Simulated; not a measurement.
# Potential energy on cooling a melt of TeO2 (96 atoms)

Calculated with an electronic-structure code: Kohn-Sham DFT, r2SCAN+D3(BJ), PAW (set soft_2), plane waves; cutoff 500 eV, Γ point, fermi-dirac smearing of 0.116 eV. A melt made by DFT dynamics from a random start is cooled at fixed volume, with the thermostat ramped from 1350 to 300 K at 520 K/ps; the atoms lag behind it. The run is cut into twelve blocks of equal length; the table gives means over the six coldest, with energies counted from the coldest.

```
mean temperature (K)  potential energy (meV/atom)
                 360                            0
                 474                        8.624
                 588                        27.76
                 712                        42.29
                 838                            ?
                 853                        82.99
```

**Question.** Fit a straight line to the rows given and interpolate to the withheld row.

Worked fit:

For a solid that vibrates harmonically, the potential energy per atom rises as (3/2) k_B T, a line in u = T with slope 0.1293 meV/K.

```
u = T (K)  v (meV/atom)
  359.672             0
  473.757       8.62351
  588.280       27.7578
  711.612       42.2940
  852.805       82.9927
```

With n = 5: mean u = 597.225, mean v = 32.3336, Σ(u − ū)² = 150161.45, Σ(u − ū)(v − v̄) = 24736.11. Slope b = 24736.11 / 150161.45 = 0.16473; intercept a = v̄ − b ū = -66.047.

At T = 838.2 K, v = a + b u.

Prediction at 838: 72.03 meV/atom. The run gave 58.60 meV/atom, so the fit is high by 13 meV/atom (23 % of the value).

The slope, 0.165 meV/K, is 1.3 times the harmonic value, so anharmonic motion and continued settling of the structure add to it. Over the five hottest of the twelve blocks the slope is 0.115 meV/K. The blocks scatter about the line (correlation 0.97), so the slope is rough. Among the rows given, the largest miss of the fit is at 712, by 8.9 meV/atom (11 % of the range of the table).

Limits: At this rate the structure lags behind the temperature, and block means over so few atoms scatter. Classical nuclei: no zero-point motion.

Measured cost: 11 min on 1 × NVIDIA GB200 with 32 threads of Arm Neoverse V2, shared host (dynamics of 1010 steps, r2SCAN+D3(BJ), TeO2, 96 atoms, k-mesh 1×1×1, cutoff 500 eV).

[Logs are printed without paths, hosts, clocks, repeated set-up lines and the standing remarks that a program may print on its own settings, such as how far it seeks lower states.]

[Hosts, paths, dates, database ids (printed as entryN), source tags and the programs' standing remarks are cut or masked in the printed files.]
